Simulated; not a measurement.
# Al(100) / 5 layers LiH / Al(100) under bias, part 2 of 2

Wanted: I(V), the biased transmission and the potential profile of Al(100) / 5 layers LiH / Al(100).

unnamed code; plane-wave DFT, PBE+D3(BJ), PAW files; relaxation of a short slab with its lowest layers held (the session's first sound run).

So far. Step 2 (Relaxation of a short slab): The largest force component on a free atom ends at 0.011 eV/Å, under the tolerance of 0.03, after 7 steps.

### Step 3. Current against voltage

Bulk layers are now laid under and over the relaxed middle, so that the leads repeat exactly. The density is solved on a 7×7 mesh with one point along the slab's normal, since vacuum closes the cell; the transmission takes a finer 18×18 mesh, because tunnelling weighs small parts of the zone. The current is taken at 300 K, and the energy step of 0.036 eV resolves that Fermi function; the density is filled with the wider smearing of 0.1 eV, which the coarser mesh needs. The outer part of each lead acts as a reservoir.

This step: plane-wave DFT, PBE, PAW files; density and current solved under bias between two reservoirs (Landauer), middle relaxed in a short slab, bulk layers laid on.

System of this step: Al(100) / 5 layers LiH / Al(100). The cell holds 35 atoms: 25 Al, 5 H and 5 Li. Its edges and angles: a = 2.862 Å, b = 2.862 Å, c = 72.991 Å, α = 90.0°, β = 90.0°, γ = 90.0°. It derives from LiH and Al. Regions: left lead, 13 atoms (13 Al); barrier, 10 atoms (5 H and 5 Li); right lead, 12 atoms (12 Al). Vacuum lies along c.

Contents of input.yaml:

```yaml
crystal:
  lattice:
    - [2.862347037, 0.0, 0.0]
    - [0.0, 2.862347037, 0.0]
    - [0.0, 0.0, 72.9905630482]
  atoms:
    - { symbol: Al, position: [0.0, 0.0, 0.0959028086] }
    - { symbol: Al, position: [0.5, 0.5, 0.1236322152] }
    - { symbol: Al, position: [0.0, 0.0, 0.1513616218] }
    - { symbol: Al, position: [0.5, 0.5, 0.1790910284] }
    - { symbol: Al, position: [0.0, 0.0, 0.206820435] }
    - { symbol: Al, position: [0.5, 0.5, 0.2345498416] }
    - { symbol: Al, position: [0.0, 0.0, 0.2622792482] }
    - { symbol: Al, position: [0.5, 0.5, 0.2900086548] }
    - { symbol: Al, position: [0.0, 0.0, 0.3177380614] }
    - { symbol: Al, position: [0.5, 0.5, 0.3454674679] }
    - { symbol: Al, position: [0.0, 0.0, 0.3731968745] }
    - { symbol: Al, position: [0.5, 0.5, 0.4017529672] }
    - { symbol: Al, position: [0.0, 0.0, 0.4299809609] }
    - { symbol: H, position: [0.0, 0.0, 0.4605964736] }
    - { symbol: Li, position: [0.5, 0.5, 0.4602880808] }
    - { symbol: H, position: [0.5, 0.5, 0.4873131482] }
    - { symbol: Li, position: [0.0, 0.0, 0.4875362332] }
    - { symbol: H, position: [0.0, 0.0, 0.5139126855] }
    - { symbol: Li, position: [0.5, 0.5, 0.513981336] }
    - { symbol: H, position: [0.5, 0.5, 0.5405384475] }
    - { symbol: Li, position: [0.0, 0.0, 0.5404047583] }
    - { symbol: H, position: [0.0, 0.0, 0.5672206198] }
    - { symbol: Li, position: [0.5, 0.5, 0.5676891453] }
    - { symbol: Al, position: [0.0, 0.0, 0.5982826185] }
    - { symbol: Al, position: [0.5, 0.5, 0.6268031255] }
    - { symbol: Al, position: [0.0, 0.0, 0.6545325321] }
    - { symbol: Al, position: [0.5, 0.5, 0.6822619386] }
    - { symbol: Al, position: [0.0, 0.0, 0.7099913452] }
    - { symbol: Al, position: [0.5, 0.5, 0.7377207518] }
    - { symbol: Al, position: [0.0, 0.0, 0.7654501584] }
    - { symbol: Al, position: [0.5, 0.5, 0.793179565] }
    - { symbol: Al, position: [0.0, 0.0, 0.8209089716] }
    - { symbol: Al, position: [0.5, 0.5, 0.8486383782] }
    - { symbol: Al, position: [0.0, 0.0, 0.8763677848] }
    - { symbol: Al, position: [0.5, 0.5, 0.9040971914] }
kpoints:
  mp_grid: { grid: [7, 7, 1] }
hamiltonian:
  xc: pbe
scf:
  occupations: { method: fermi_dirac, width: 0.1 }
  max_iter: 80
output:
  current_voltage:
    leads: [[4, 6], [29, 31]]
    bias: [0.25, 0.5, 1.0]
    kmesh: [18, 18]
    de: 0.036
    electrode_ends: [12, 23]
  write_potential: true
  write_density: true
  volumetric_format: npy
  elf: true
```

Started as:

```
dft run input.yaml --threads 8 --pin off --max-ram 14336MiB --backend cpu --events-out ev --progress --plain --runs-dir out
```

Numbers of over 12 decimals in the logs are rounded to 6 here.

Output:

```text
[...]
Crystal: 35 atoms, lattice volume = 598.014 Å³
Basis set: ecut = 420 eV, 11695 PW (Γ)
Bands: 83, of which v1, the nominal top of the filled ones, is band 48 counted from 1 (47 counted from 0)
Symmetry: 8 space group operations
[...]
k-points: 10 of 49
[...]
SCF iter   1: F=—  HF=-14543.032671 eV  |F-HF|=—  |Δ(HF+E_count)|=         —  Δρ=2.55e-3  dr2=3.28e0  ethr=1.77e-3  ⟨swp⟩=12.7  Hψ=5789  notcnv=0  defer=64
[...]
SCF iter   7: F=-14542.972082 eV  HF=-14542.972082 eV  |F-HF|=9.33e-9  |Δ(HF+E_count)|=   9.57e-8  Δρ=1.96e-6  dr2=5.57e-8  ethr=1.05e-10  ⟨swp⟩=21.1  Hψ=4766  notcnv=0
SCF 1 converged in 7 iterations: F = -14542.972082 eV  dr2 = 5.57e-8
[...]
bias +0 V, iteration  1: dr2 4.33e-2 eV, mean Fermi level 5.1501 eV
bias +0 V, iteration  2: dr2 7.01e-4 eV, mean Fermi level 5.1479 eV
bias +0 V, iteration  3: dr2 8.49e-5 eV, mean Fermi level 5.1460 eV
bias +0 V, iteration  4: dr2 4.98e-6 eV, mean Fermi level 5.1463 eV
bias +0 V, iteration  5: dr2 3.87e-7 eV, mean Fermi level 5.1461 eV
bias +0 V, iteration  6: dr2 1.62e-8 eV, mean Fermi level 5.1460 eV
bias +0.25 V, iteration  1: dr2 3.22e1 eV, mean Fermi level 5.1375 eV
bias +0.25 V, iteration  2: dr2 2.58e0 eV, mean Fermi level 5.1422 eV
bias +0.25 V, iteration  3: dr2 1.43e-2 eV, mean Fermi level 5.1427 eV
bias +0.25 V, iteration  4: dr2 5.73e-5 eV, mean Fermi level 5.1422 eV
bias +0.25 V, iteration  5: dr2 4.78e-6 eV, mean Fermi level 5.1423 eV
bias +0.25 V, iteration  6: dr2 9.03e-7 eV, mean Fermi level 5.1423 eV
bias +0.25 V, iteration  7: dr2 7.98e-8 eV, mean Fermi level 5.1423 eV
bias +0.5 V, iteration  1: dr2 3.65e-5 eV, mean Fermi level 5.1385 eV
bias +0.5 V, iteration  2: dr2 1.56e-6 eV, mean Fermi level 5.1391 eV
bias +0.5 V, iteration  3: dr2 5.21e-7 eV, mean Fermi level 5.1392 eV
bias +0.5 V, iteration  4: dr2 1.04e-8 eV, mean Fermi level 5.1393 eV
bias +1 V, iteration  1: dr2 2.23e-4 eV, mean Fermi level 5.1326 eV
bias +1 V, iteration  2: dr2 2.27e-5 eV, mean Fermi level 5.1335 eV
bias +1 V, iteration  3: dr2 2.98e-6 eV, mean Fermi level 5.1337 eV
bias +1 V, iteration  4: dr2 1.08e-7 eV, mean Fermi level 5.1338 eV
bias +1 V, iteration  5: dr2 1.53e-8 eV, mean Fermi level 5.1338 eV
transmission: 246 of 2420 steps passed
transmission: 484 of 2420 steps passed
[...]
transmission: 2420 of 2420 steps passed
[...]
SCF converged after 7 iterations
Free energy (F): -14542.972082 eV
[...]
Internal energy: -14542.669667 eV  (E = F + TS)
E sigma→0 (E₀):  -14542.820875 eV
Entropy (-TS):   -0.302415 eV (-8.640 meV/atom)
Fermi energy:    5.155224 eV
[...]
--- Band table (eV; the first three rows and the last of 10) ---
  k-point 0: bands = [... 44 lower, 8.3815, 8.7779, 9.3076, 9.4208, 10.1883, 10.3043, 10.4077, 10.4159, ... 31 higher]
  k-point 1: bands = [... 44 lower, 6.9611, 7.0422, 7.1323, 7.3774, 7.4639, 7.5650, 7.6339, 7.8732, ... 31 higher]
  k-point 2: bands = [... 44 lower, 4.2033, 4.2771, 4.4010, 4.6879, 4.9513, 5.2714, 5.6288, 5.8822, ... 31 higher]
  k-point 9: bands = [... 44 lower, 4.3310, 4.5218, 4.5653, 4.6028, 4.9417, 5.0159, 5.0495, 5.2228, ... 31 higher]
--- Current–voltage curve ---
  leads      : [4, 6] from 7.00 to 27.24 and [29, 31] from 45.75 to 65.99 Å, reservoirs outside 19.88 and 53.11
  electrodes : end at 31.38 and 43.67 Å
  density    : 132 bands, filled at a thermal energy of 1.000e-1 eV; current at 300 K
  bias (V)   current (A)   every other point   every other energy   edges, levels   drop (V)   electrons moved   misfit (meV)   iterations
        +0      0.0000e0            0.0000e0             0.0000e0        0.0000e0     +0.000            0.00e0           17.2   6
     +0.25     1.5111e-7           1.4628e-7            1.5112e-7      5.7726e-12     +0.247           1.90e-3           17.3   7
      +0.5     3.0376e-7           3.0089e-7            3.0378e-7      4.9047e-13     +0.493           3.79e-3           17.6   4
        +1     6.1121e-7           5.8417e-7            6.1105e-7      9.4916e-12     +0.988           7.58e-3           18.2   5
  At 0 V the conductance is 6.1548e-7 S, 7.5123e12 S/m².
```

It took 4.4 min on 8 threads of Arm Neoverse V1, shared host; peak memory 3.3 GiB; 29 min of CPU time.

In the SCF lines HF is the Harris–Foulkes energy and dr2 the Hartree energy of the density residual, in eV; the loop may stop once dr2 is under the threshold and the program's other checks hold. Hψ counts applications of the Hamiltonian.

This step gave:

```
free energy                               : -14542.9721 eV
energy at zero smearing                   : -14542.8209 eV
Fermi energy                              : 5.155 eV
conductance at 0 V                        : 7.51e12 S/m²
conductance at 0 V per cell               : 0.007944 G₀
current at 0.25 V                         : 1.51e-7 A
voltage drop at 0.25 V                    : 0.2467 V
current at 0.5 V                          : 3.04e-7 A
voltage drop at 0.5 V                     : 0.4935 V
current at 1 V                            : 6.11e-7 A
voltage drop at 1 V                       : 0.9881 V
cell area                                 : 8.193 Å²
I/V at the lowest positive bias, per cell : 0.007801 G₀
```

Cell area 8.193 Å². Table of current through one cell, I by bias:

```
bias (V)  current through one cell, I (μA)
   0.000                                 0
   0.250                             0.151
   0.500                             0.304
   1.000                             0.611
```

Curves for up to five of the biases; the window between the two Fermi levels is ±V/2. Table of transmission per spin, zone mean by energy, zero at the mean Fermi level; read off at these points:

```
energy (eV)      0 V   0.25 V    0.5 V      1 V
     -0.792        -        -        -  0.00321
     -0.720        -        -        -  0.00369
     -0.648        -        -        -  0.00452
     -0.612        -        -        -  0.00575
     -0.540        -        -  0.00637  0.00615
     -0.468        -        -  0.00670  0.00567
     -0.396        -  0.00712  0.00799  0.00696
     -0.360        -  0.00712  0.00745  0.00646
     -0.288   0.0128  0.00719  0.00728  0.00658
     -0.216   0.0125  0.00804  0.00751  0.00707
     -0.144  0.00755  0.00741  0.00741  0.00797
     -0.108  0.00764  0.00751  0.00779  0.00769
     -0.036  0.00777  0.00763  0.00762  0.00768
      0.000  0.00780  0.00771  0.00768  0.00772
      0.036  0.00794  0.00779  0.00795  0.00780
      0.108  0.00867  0.00805  0.00795  0.00802
      0.144   0.0205  0.00837  0.00805   0.0116
      0.216  0.00886  0.00879  0.00836  0.00837
      0.288  0.00969  0.00902  0.00873  0.00854
      0.360        -  0.00924  0.00915  0.00870
      0.396        -  0.00940  0.00941  0.00883
      0.468        -        -  0.00962  0.00921
      0.540        -        -   0.0100  0.00970
      0.612        -        -        -   0.0104
      0.648        -        -        -   0.0106
      0.720        -        -        -   0.0111
      0.792        -        -        -   0.0118
```

Table of open channels of the leads at 0 V, zone mean by energy, zero at the Fermi level:

```
energy (eV)  channels left  channels right
     -0.288           1.53            1.53
     -0.252           1.53            1.53
     -0.216           1.56            1.56
     -0.180           1.55            1.55
     -0.144           1.58            1.58
     -0.108           1.58            1.58
     -0.072           1.56            1.56
     -0.036           1.68            1.68
      0.000           1.71            1.71
      0.036           1.73            1.73
      0.072           1.69            1.69
      0.108           1.71            1.71
      0.144           1.69            1.71
      0.180           1.68            1.68
      0.216           1.70            1.75
      0.252           1.77            1.77
      0.288           1.80            1.80
```

The Hartree potential energy less that at 0 V, planar mean by z:

```
z (Å)  0.25 V (eV)  0.5 V (eV)  1 V (eV)
    0     -0.00384     -0.0128   -0.0326
    2       0.0431      0.0827     0.162
    4       0.0896       0.177     0.354
    6        0.121       0.242     0.485
    8        0.121       0.243     0.488
   10        0.121       0.243     0.487
   12        0.121       0.243     0.486
   14        0.121       0.243     0.486
   16        0.121       0.242     0.486
   18        0.121       0.242     0.485
   20        0.121       0.242     0.485
   22        0.120       0.242     0.485
   24        0.120       0.241     0.484
   26        0.121       0.242     0.485
   28        0.120       0.241     0.483
   30        0.121       0.242     0.486
   32        0.123       0.246     0.493
   34       0.0962       0.193     0.387
   36       0.0446      0.0897     0.180
   38      -0.0128     -0.0250   -0.0494
   40      -0.0698      -0.139    -0.277
   42       -0.114      -0.228    -0.455
   44       -0.127      -0.253    -0.506
   46       -0.127      -0.254    -0.506
   48       -0.127      -0.254    -0.507
   50       -0.128      -0.255    -0.509
   52       -0.127      -0.253    -0.506
   54       -0.125      -0.249    -0.497
   56       -0.126      -0.251    -0.502
   58       -0.129      -0.257    -0.513
   60       -0.131      -0.260    -0.519
   62       -0.130      -0.258    -0.514
   64       -0.129      -0.256    -0.507
   66       -0.128      -0.254    -0.505
   68       -0.116      -0.237    -0.484
   70      -0.0732      -0.153    -0.320
   72      -0.0270     -0.0599    -0.129
```

Electrostatic potential energy in the ca plane at fractional y = 0.000, with atoms of Al and H and Li within 0.2 Å of it. With pseudopotentials it is smooth inside the atoms' cores, unlike the true potential.

Ten even steps from '0' (-23 eV) to '9' (7 eV), each cell a mean:
```
97201798349950038962698446536999996356358999
98656899999985579999999643358999997433479999
99989999999999899999999876689999999866799999
99999999999999999999999998999999999988999999
99999999999999999999999988899999999888899999
99878999999987789999999754468999998644689999
98413899679962258986898534437999996344369999
96100696018840028940398447636999995377458999
```
Columns run along c (16.0 Å, from fractional 0.47 to 0.69 of the cell; values clipped at the 3rd and 97th percentile), rows up along a (2.9 Å). Atoms in or near the plane, at fractional coordinates: Li at (0.49, 0.00), H at (0.51, 0.00), Li at (0.54, 0.00), H at (0.57, 0.00), Al at (0.60, 0.00), Al at (0.65, 0.00).

Valence density in the ca plane at fractional y = 0.000, with atoms of Al and H and Li within 0.2 Å of it. It is the smooth field of the valence electrons, not physical close to the nuclei.

Values in e/Å³, 5 rows by 16 columns, each cell a mean:
```
0.3 1.8 0.3 0.5 0.6 1.5 0.3 0.5 0.2 0.1 0.2 0.1 0.2 0.1 0.2 0.1
0.1 0.1 0.1 0.1 0.1 0.1 0.1 0.1 0.1 0.2 0.2 0.2 0.2 0.2 0.2 0.2
0.1 0.1 0.1 0.1 0.1 0.1 0.1 0.1 0.1 0.2 0.2 0.2 0.2 0.2 0.2 0.2
0.1 0.1 0.1 0.2 0.1 0.1 0.1 0.2 0.2 0.2 0.2 0.2 0.2 0.2 0.2 0.2
0.5 3.5 0.3 0.8 1.1 2.9 0.4 0.7 0.2 0.1 0.2 0.1 0.2 0.1 0.2 0.1
```
Columns run along c (16.0 Å, from fractional 0.47 to 0.69 of the cell), rows up along a (2.9 Å). Atoms in or near the plane, at fractional coordinates: Li at (0.49, 0.00), H at (0.51, 0.00), Li at (0.54, 0.00), H at (0.57, 0.00), Al at (0.60, 0.00), Al at (0.65, 0.00).

ELF in the ca plane at fractional y = 0.000, with atoms of Al and H and Li within 0.2 Å of it. It is the smooth field of the valence electrons, not physical close to the nuclei.

Ten even steps from '0' (0.31 × 1e-1) to '9' (10.00 × 1e-1), each cell a mean:
```
60596069999317831899975411024322244100144322
40010049998200101699853543355433345422455433
10000014653100000245423577665555555655655555
00000001110000000011012577755566555666555555
10000002331000000122212577765555555666655555
30000037886100000478733565555444455544555444
50253069999304511899964420035432345300254323
60697069999329941899985403114321234111044212
```
Columns run along c (16.0 Å, from fractional 0.47 to 0.69 of the cell), rows up along a (2.9 Å). Atoms in or near the plane, at fractional coordinates: Li at (0.49, 0.00), H at (0.51, 0.00), Li at (0.54, 0.00), H at (0.57, 0.00), Al at (0.60, 0.00), Al at (0.65, 0.00).

The biased cycles converged, and the potential of a lead differs from one period to the next by at most 18 meV, within some hundredths of an eV as wanted.

By hand: at 1 V the transmission averages 0.00794 per spin between −V/2 and V/2, so I ≈ G0 T V = 7.748×10⁻⁵ S × 0.00794 × 1 V = 6.2e-7 A, against 6.1e-7 A from the program's sum.

### Step 4. Differences of the sweep

This step: plane-wave DFT, PBE, PAW files; density and current solved under bias between two reservoirs (Landauer), differences of the sweep.

dI/dV by differences against bias:

```
bias (V)  dI/dV by differences (G0 a cell)
   0.125                           0.00780
   0.375                           0.00788
   0.750                           0.00794
```

### Step 5. Results

| Property | Result |
| --- | --- |
| conductance at 0 V | 7.5e12 S/m² |
| current density at 0.25 V | 1.84e12 A/m² |
| current density at 0.5 V | 3.71e12 A/m² |
| current density at 1 V | 7.46e12 A/m² |
| voltage drop at 1 V | 0.988 V |

What this shows: The junction passes 7.5e12 A/m² at 1 V and has a conductance of 7.5e12 S/m² at 0 V. With 0.0079 G0 per surface cell the junction is in the tunnelling regime. 98.8 % of the bias falls between the cuts in the two leads at 1 V, the rest at the reservoirs. I/V changes by a factor of 1.0 from 0.25 to 1 V: the curve is close to ohmic. On every other k-point the current differs by up to 4.4 % (at 1 V), a sign, though no proof, that the mesh serves. A semilocal functional makes the barrier's gap too small, which is expected to leave the current too high. The LiH is strained by -0.86 % in plane.

[Logs are printed without paths, hosts, clocks, repeated set-up lines and the standing remarks that a program may print on its own settings, such as how far it seeks lower states.]

[Hosts, paths, dates, database ids (printed as entryN), source tags and the programs' standing remarks are cut or masked in the printed files.]
